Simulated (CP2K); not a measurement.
# NEXAFS of 3-formylpyridine from linear-response TDDFT, part 2 of 3

Where do the core excitations of 3-formylpyridine lie (C K edge), and which settings decide that?

CP2K 2026.2; core excitations of 3-formylpyridine by linear-response TDDFT with core-valence separation.

So far. Step 2 (Geometry): The optimisation converged. Bond lengths (Å): O1–C2 1.225, C2–C3 1.478, C3–C4 1.400, C3–C8 1.407, C4–C5 1.394, C5–C6 1.399, C6–N7 1.350, N7–C8 1.338, C–H 1.089 to 1.119.

### Step 4. GW2X correction, C K edge

Level of this step: core excitations by linear-response TDDFT with core-valence separation, all-electron GAPW, PBEh(45%), GW2X correction of the core level (CP2K).

Changed: GW2X switched on. The orbitals of the earlier run with this functional and basis are copied in, so most of the SCF is skipped.

File run.inp:

```
&GLOBAL
  PROJECT mol
  RUN_TYPE ENERGY
  PRINT_LEVEL LOW
  PREFERRED_DIAG_LIBRARY SCALAPACK
&END GLOBAL
&FORCE_EVAL
  &DFT
    BASIS_SET_FILE_NAME EMSL_BASIS_SETS
    POTENTIAL_FILE_NAME POTENTIAL
    AUTO_BASIS RI_XAS MEDIUM
    CHARGE 0
    &MGRID
      CUTOFF 300
      REL_CUTOFF 50
      NGRIDS 5
    &END MGRID
    &QS
      METHOD GAPW
    &END QS
    &POISSON
      PERIODIC NONE
      PSOLVER WAVELET
    &END POISSON
    &SCF
      SCF_GUESS RESTART
      EPS_SCF 1.0E-07
      MAX_SCF 60
    &END SCF
    &XC
      &XC_FUNCTIONAL
        &HYB_GGA_XC_PBEH
          _BETA 0.45
        &END HYB_GGA_XC_PBEH
      &END XC_FUNCTIONAL
      &HF
        FRACTION 0.45
        &MEMORY
          MAX_MEMORY 4800
        &END MEMORY
      &END HF
    &END XC
    &XAS_TDP
      &DONOR_STATES
        DEFINE_EXCITED BY_INDEX
        ATOM_LIST 2 3 4 5 6 8
        STATE_TYPES 1s 1s 1s 1s 1s 1s
        N_SEARCH 8
        LOCALIZE
      &END DONOR_STATES
      TAMM_DANCOFF T
      N_EXCITED 30
      GRID C 150 200
      &KERNEL
        RI_REGION 3
        &XC_FUNCTIONAL
          &HYB_GGA_XC_PBEH
            _BETA 0.45
          &END HYB_GGA_XC_PBEH
        &END XC_FUNCTIONAL
        &EXACT_EXCHANGE
          FRACTION 0.45
        &END EXACT_EXCHANGE
      &END KERNEL
      &GW2X
      &END GW2X
    &END XAS_TDP
    &LOCALIZE
    &END LOCALIZE
  &END DFT
  &SUBSYS
    &CELL
      ABC 14 14 14
      PERIODIC NONE
    &END CELL
    &TOPOLOGY
      &CENTER_COORDINATES
      &END CENTER_COORDINATES
    &END TOPOLOGY
    &COORD
      O     3.050615    0.672058   -0.141273
      C     2.188253   -0.175634   -0.338671
      C     0.745261    0.020930   -0.083969
      C    -0.172370   -1.004832   -0.342753
      C    -1.523113   -0.771824   -0.090814
      C    -1.898083    0.478781    0.411244
      N    -1.031784    1.481671    0.670251
      C     0.260584    1.241283    0.420741
      H     2.462903   -1.183679   -0.739418
      H     0.173962   -1.963995   -0.733740
      H    -2.275803   -1.536636   -0.278313
      H    -2.948340    0.694083    0.621219
      H     0.967914    2.047794    0.625496
    &END COORD
    &KIND O
      BASIS_SET aug-cc-pVDZ
      POTENTIAL ALL
    &END KIND
    &KIND C
      BASIS_SET aug-cc-pVDZ
      POTENTIAL ALL
    &END KIND
    &KIND N
      BASIS_SET aug-cc-pVDZ
      POTENTIAL ALL
    &END KIND
    &KIND H
      BASIS_SET aug-cc-pVDZ
      POTENTIAL ALL
    &END KIND
  &END SUBSYS
&END FORCE_EVAL
```

Command:

```
OMP_NUM_THREADS=2 cp2k.psmp -i run.inp -o run.out
```

Numbers of over 12 decimals in the logs are rounded to 6 here.

The program printed:

```text
 [... SCF ...]
 Total energy:                                              -361.255650
 [...]
  # Start of calculations for donor state of type 1s for atom   5 of kind C
    The following localized MO(s) have been associated with the donor state(s)
    based on the overlap with the components of a minimal STO basis:
                                             Spin   MO index     overlap(sum)
                                                1          8          0.97855
    The next best overlap for spin 1 is 0.00000 for MO with index    1
    Mulliken population analysis retricted to the associated MO(s) yields:
                                                  Spin  MO index     charge
                                                     1         8      0.977
    - GW2X correction for donor MO with spin  1 and MO index    8:
                             iteration                convergence (eV)
                                     1                       11.132775
                                     2                        2.132116
                                     3                        0.030039
                                     4                        0.000005
      Final GW2X shift for this donor MO (eV):   5.810842
    Calculations done:
    First singlet XAS excitation energy (eV):                287.269617
    Ionization potentials for XPS (GW2X):                    292.691399
  # Start of calculations for donor state of type 1s for atom   8 of kind C
    The following localized MO(s) have been associated with the donor state(s)
    based on the overlap with the components of a minimal STO basis:
                                             Spin   MO index     overlap(sum)
                                                1          5          0.98082
    The next best overlap for spin 1 is 0.00000 for MO with index    1
    Mulliken population analysis retricted to the associated MO(s) yields:
                                                  Spin  MO index     charge
                                                     1         5      0.980
    - GW2X correction for donor MO with spin  1 and MO index    5:
                             iteration                convergence (eV)
[...]
Final GW2X shift for this donor MO (eV):   5.823163
    Calculations done:
    First singlet XAS excitation energy (eV):                287.045491
    Ionization potentials for XPS (GW2X):                    293.416236
  # Computing the RI 3-center Exchange integrals for batch    2(/   3) of 2 atoms of kind: C
  # Start of calculations for donor state of type 1s for atom   4 of kind C
    The following localized MO(s) have been associated with the donor state(s)
    based on the overlap with the components of a minimal STO basis:
                                             Spin   MO index     overlap(sum)
[...]
The following localized MO(s) have been associated with the donor state(s)
    based on the overlap with the components of a minimal STO basis:
                                             Spin   MO index     overlap(sum)
[...]
The next best overlap for spin 1 is 0.00000 for MO with index    1
    Mulliken population analysis retricted to the associated MO(s) yields:
                                                  Spin  MO index     charge
[...]
- GW2X correction for donor MO with spin  1 and MO index    4:
                             iteration                convergence (eV)
[...]
Final GW2X shift for this donor MO (eV):   5.740713
    Calculations done:
    First singlet XAS excitation energy (eV):                287.090331
    Ionization potentials for XPS (GW2X):                    293.417179
  # Computing the RI 3-center Exchange integrals for batch    3(/   3) of 2 atoms of kind: C
  # Start of calculations for donor state of type 1s for atom   2 of kind C
    The following localized MO(s) have been associated with the donor state(s)
    based on the overlap with the components of a minimal STO basis:
                                             Spin   MO index     overlap(sum)
[...]
The next best overlap for spin 1 is 0.00000 for MO with index    1
    Mulliken population analysis retricted to the associated MO(s) yields:
                                                  Spin  MO index     charge
[...]
- GW2X correction for donor MO with spin  1 and MO index    3:
                             iteration                convergence (eV)
[...]
Final GW2X shift for this donor MO (eV):   6.677550
    Calculations done:
    First singlet XAS excitation energy (eV):                288.188528
    Ionization potentials for XPS (GW2X):                    295.557964
  # Start of calculations for donor state of type 1s for atom   3 of kind C
    The following localized MO(s) have been associated with the donor state(s)
    based on the overlap with the components of a minimal STO basis:
                                             Spin   MO index     overlap(sum)
                                                1          7          0.98021
    The next best overlap for spin 1 is 0.00000 for MO with index    1
    Mulliken population analysis retricted to the associated MO(s) yields:
                                                  Spin  MO index     charge
                                                     1         7      0.979
    - GW2X correction for donor MO with spin  1 and MO index    7:
                             iteration                convergence (eV)
[...]
3                        0.029373
                                     4                        0.000005
      Final GW2X shift for this donor MO (eV):   5.518560
    Calculations done:
    First singlet XAS excitation energy (eV):                286.671853
    Ionization potentials for XPS (GW2X):                    292.452051
  !===========================================================================!
  !     End of TDDFPT driven X-rays absorption spectroscopy calculations      !
  !===========================================================================!
 ENERGY| Total FORCE_EVAL ( QS ) energy [hartree]           -359.445729
```

It took 58 s on 2 threads of Arm Neoverse V2, shared host; peak memory 3.1 GiB.

The closing ENERGY line (-359.446 Ha) differs from the SCF total energy (-361.256 Ha); it is printed after the GW2X step and isn't used here.

Against PBEh(45%) in aug-cc-pVDZ, the leading lines move by +6.68 eV (C2, to 288.19), +5.52 eV (C3, to 286.67), +5.88 eV (C4, to 286.80), +5.81 eV (C5, to 287.27), +5.74 eV (C6, to 287.09) and +5.83 eV (C8, to 287.05).

```csv
atom,GW2X shift (eV),core ionisation energy (eV),leading line (eV),term value (eV)
C2,6.68,295.56,288.19,7.37
C3,5.52,292.45,286.67,5.78
C4,5.89,293.24,286.80,6.44
C5,5.81,292.69,287.27,5.42
C6,5.74,293.42,287.09,6.33
C8,5.82,293.42,287.05,6.37
```

### Step 5. Another functional, C K edge

Changed: functional from PBEh(45%) to PBE0.

File run.inp:

```
&GLOBAL
  PROJECT mol
  RUN_TYPE ENERGY
  PRINT_LEVEL LOW
  PREFERRED_DIAG_LIBRARY SCALAPACK
&END GLOBAL
&FORCE_EVAL
  &DFT
    BASIS_SET_FILE_NAME EMSL_BASIS_SETS
    POTENTIAL_FILE_NAME POTENTIAL
    AUTO_BASIS RI_XAS MEDIUM
    CHARGE 0
    &MGRID
      CUTOFF 300
      REL_CUTOFF 50
      NGRIDS 5
    &END MGRID
    &QS
      METHOD GAPW
    &END QS
    &POISSON
      PERIODIC NONE
      PSOLVER WAVELET
    &END POISSON
    &SCF
      SCF_GUESS ATOMIC
      EPS_SCF 1.0E-07
      MAX_SCF 60
    &END SCF
    &XC
      &XC_FUNCTIONAL
        &HYB_GGA_XC_PBEH
        &END HYB_GGA_XC_PBEH
      &END XC_FUNCTIONAL
      &HF
        FRACTION 0.25
        &MEMORY
          MAX_MEMORY 4800
        &END MEMORY
      &END HF
    &END XC
    &XAS_TDP
      &DONOR_STATES
        DEFINE_EXCITED BY_INDEX
        ATOM_LIST 2 3 4 5 6 8
        STATE_TYPES 1s 1s 1s 1s 1s 1s
        N_SEARCH 8
        LOCALIZE
      &END DONOR_STATES
      TAMM_DANCOFF T
      N_EXCITED 30
      GRID C 150 200
      &KERNEL
        RI_REGION 3
        &XC_FUNCTIONAL
          &HYB_GGA_XC_PBEH
          &END HYB_GGA_XC_PBEH
        &END XC_FUNCTIONAL
        &EXACT_EXCHANGE
          FRACTION 0.25
        &END EXACT_EXCHANGE
      &END KERNEL
    &END XAS_TDP
    &LOCALIZE
    &END LOCALIZE
  &END DFT
  &SUBSYS
    &CELL
      ABC 14 14 14
      PERIODIC NONE
    &END CELL
    &TOPOLOGY
      &CENTER_COORDINATES
      &END CENTER_COORDINATES
    &END TOPOLOGY
    &COORD
      O     3.050615    0.672058   -0.141273
      C     2.188253   -0.175634   -0.338671
      C     0.745261    0.020930   -0.083969
      C    -0.172370   -1.004832   -0.342753
      C    -1.523113   -0.771824   -0.090814
      C    -1.898083    0.478781    0.411244
      N    -1.031784    1.481671    0.670251
      C     0.260584    1.241283    0.420741
      H     2.462903   -1.183679   -0.739418
      H     0.173962   -1.963995   -0.733740
      H    -2.275803   -1.536636   -0.278313
      H    -2.948340    0.694083    0.621219
      H     0.967914    2.047794    0.625496
    &END COORD
    &KIND O
      BASIS_SET aug-cc-pVDZ
      POTENTIAL ALL
    &END KIND
    &KIND C
      BASIS_SET aug-cc-pVDZ
      POTENTIAL ALL
    &END KIND
    &KIND N
      BASIS_SET aug-cc-pVDZ
      POTENTIAL ALL
    &END KIND
    &KIND H
      BASIS_SET aug-cc-pVDZ
      POTENTIAL ALL
    &END KIND
  &END SUBSYS
&END FORCE_EVAL
```

The program printed:

```text
 [... SCF ...]
 Total energy:                                              -361.237137
 [...]
  # Start of calculations for donor state of type 1s for atom   5 of kind C
    The following localized MO(s) have been associated with the donor state(s)
    based on the overlap with the components of a minimal STO basis:
                                             Spin   MO index     overlap(sum)
                                                1          8          0.97419
[...]
Mulliken population analysis retricted to the associated MO(s) yields:
                                                  Spin  MO index     charge
                                                     1         7      0.974
    Calculations done:
    First singlet XAS excitation energy (eV):                275.074517
  !===========================================================================!
  !     End of TDDFPT driven X-rays absorption spectroscopy calculations      !
  !===========================================================================!
 ENERGY| Total FORCE_EVAL ( QS ) energy [hartree]           -361.237137
```

The job ended after 2 min (2 threads; peak memory 2.9 GiB).

Against PBEh(45%) in aug-cc-pVDZ, the leading lines move by -5.31 eV (C2, to 276.20), -6.08 eV (C3, to 275.07), -5.63 eV (C4, to 275.29), -5.92 eV (C5, to 275.54), -5.65 eV (C6, to 275.70) and -5.60 eV (C8, to 275.62); the strength of C2's goes from 0.0614 to 0.0439. The next line of C2 over the strength cut lies 3.51 eV higher, against 5.18.

### Step 6. Another basis, C K edge

Changed: basis from aug-cc-pVDZ to 6-31G*.

File run.inp:

```
&GLOBAL
  PROJECT mol
  RUN_TYPE ENERGY
  PRINT_LEVEL LOW
  PREFERRED_DIAG_LIBRARY SCALAPACK
&END GLOBAL
&FORCE_EVAL
  &DFT
    BASIS_SET_FILE_NAME EMSL_BASIS_SETS
    POTENTIAL_FILE_NAME POTENTIAL
    AUTO_BASIS RI_XAS MEDIUM
    CHARGE 0
    &MGRID
      CUTOFF 300
      REL_CUTOFF 50
      NGRIDS 5
    &END MGRID
    &QS
      METHOD GAPW
    &END QS
    &POISSON
      PERIODIC NONE
      PSOLVER WAVELET
    &END POISSON
    &SCF
      SCF_GUESS ATOMIC
      EPS_SCF 1.0E-07
      MAX_SCF 60
    &END SCF
    &XC
      &XC_FUNCTIONAL
        &HYB_GGA_XC_PBEH
          _BETA 0.45
        &END HYB_GGA_XC_PBEH
      &END XC_FUNCTIONAL
      &HF
        FRACTION 0.45
        &MEMORY
          MAX_MEMORY 4800
        &END MEMORY
      &END HF
    &END XC
    &XAS_TDP
      &DONOR_STATES
        DEFINE_EXCITED BY_INDEX
        ATOM_LIST 2 3 4 5 6 8
        STATE_TYPES 1s 1s 1s 1s 1s 1s
        N_SEARCH 8
        LOCALIZE
      &END DONOR_STATES
      TAMM_DANCOFF T
      N_EXCITED 30
      GRID C 150 200
      &KERNEL
        RI_REGION 3
        &XC_FUNCTIONAL
          &HYB_GGA_XC_PBEH
            _BETA 0.45
          &END HYB_GGA_XC_PBEH
        &END XC_FUNCTIONAL
        &EXACT_EXCHANGE
          FRACTION 0.45
        &END EXACT_EXCHANGE
      &END KERNEL
    &END XAS_TDP
    &LOCALIZE
    &END LOCALIZE
  &END DFT
  &SUBSYS
    &CELL
      ABC 14 14 14
      PERIODIC NONE
    &END CELL
    &TOPOLOGY
      &CENTER_COORDINATES
      &END CENTER_COORDINATES
    &END TOPOLOGY
    &COORD
      O     3.050615    0.672058   -0.141273
      C     2.188253   -0.175634   -0.338671
      C     0.745261    0.020930   -0.083969
      C    -0.172370   -1.004832   -0.342753
      C    -1.523113   -0.771824   -0.090814
      C    -1.898083    0.478781    0.411244
      N    -1.031784    1.481671    0.670251
      C     0.260584    1.241283    0.420741
      H     2.462903   -1.183679   -0.739418
      H     0.173962   -1.963995   -0.733740
      H    -2.275803   -1.536636   -0.278313
      H    -2.948340    0.694083    0.621219
      H     0.967914    2.047794    0.625496
    &END COORD
    &KIND O
      BASIS_SET 6-31G*
      POTENTIAL ALL
    &END KIND
    &KIND C
      BASIS_SET 6-31G*
      POTENTIAL ALL
    &END KIND
    &KIND N
      BASIS_SET 6-31G*
      POTENTIAL ALL
    &END KIND
    &KIND H
      BASIS_SET 6-31G*
      POTENTIAL ALL
    &END KIND
  &END SUBSYS
&END FORCE_EVAL
```

The program printed:

```text
 [... SCF ...]
 Total energy:                                              -361.203464
 [...]
  # Start of calculations for donor state of type 1s for atom   5 of kind C
    The following localized MO(s) have been associated with the donor state(s)
    based on the overlap with the components of a minimal STO basis:
                                             Spin   MO index     overlap(sum)
                                                1          8          0.99727
[...]
Mulliken population analysis retricted to the associated MO(s) yields:
                                                  Spin  MO index     charge
                                                     1         7      0.998
    Calculations done:
    First singlet XAS excitation energy (eV):                281.158248
  !===========================================================================!
  !     End of TDDFPT driven X-rays absorption spectroscopy calculations      !
  !===========================================================================!
 ENERGY| Total FORCE_EVAL ( QS ) energy [hartree]           -361.203464
```

Run time: 54 s. Hardware: 2 threads; peak memory 1.6 GiB.

Against PBEh(45%) in aug-cc-pVDZ, the leading lines move by +0.02 eV (C2, to 281.53), +0.01 eV (C3, to 281.16), +0.05 eV (C4, to 280.97), +0.03 eV (C5, to 281.49), 0.00 eV (C6, to 281.35) and +0.01 eV (C8, to 281.23). The next line of C2 over the strength cut lies 4.65 eV higher, against 5.18.

```
                     atom  energy (eV)  states  strength, one atom
C2 (bonded to C, O and H)       281.53       1              0.0608
                                286.18       1              0.0018
                                286.76       1              0.0092
                                287.91       1              0.0368
       C3 (bonded to 3 C)       281.16       1              0.0300
                                284.27       1              0.0239
                                287.21       1              0.0109
                                287.59       1              0.0113
 C4 (bonded to 2 C and H)       280.97       1              0.0540
                                283.44       1              0.0016
                                286.13       1              0.0290
                                288.62       1              0.0047
 C5 (bonded to 2 C and H)       281.49       1              0.0491
                                285.60       1              0.0055
                                285.75       1              0.0273
                                288.23       1              0.0030
C6 (bonded to C, N and H)       281.35       1              0.0544
                                286.25       1              0.0070
                                286.89       1              0.0301
                                288.84       1              0.0064
C8 (bonded to C, N and H)       281.23       1              0.0560
                                287.50       1              0.0303
                                288.73       1              0.0100
                                289.07       1              0.0091
```

(Continued in part 3 of 3.)

[Banner, clock and machine lines of the logs are left out without a mark of their own.]

[Logs are printed without paths, hosts, clocks, repeated set-up lines and the standing remarks that a program may print on its own settings, such as how far it seeks lower states.]

[Hosts, paths, dates, database ids (printed as entryN), source tags and the programs' standing remarks are cut or masked in the printed files.]
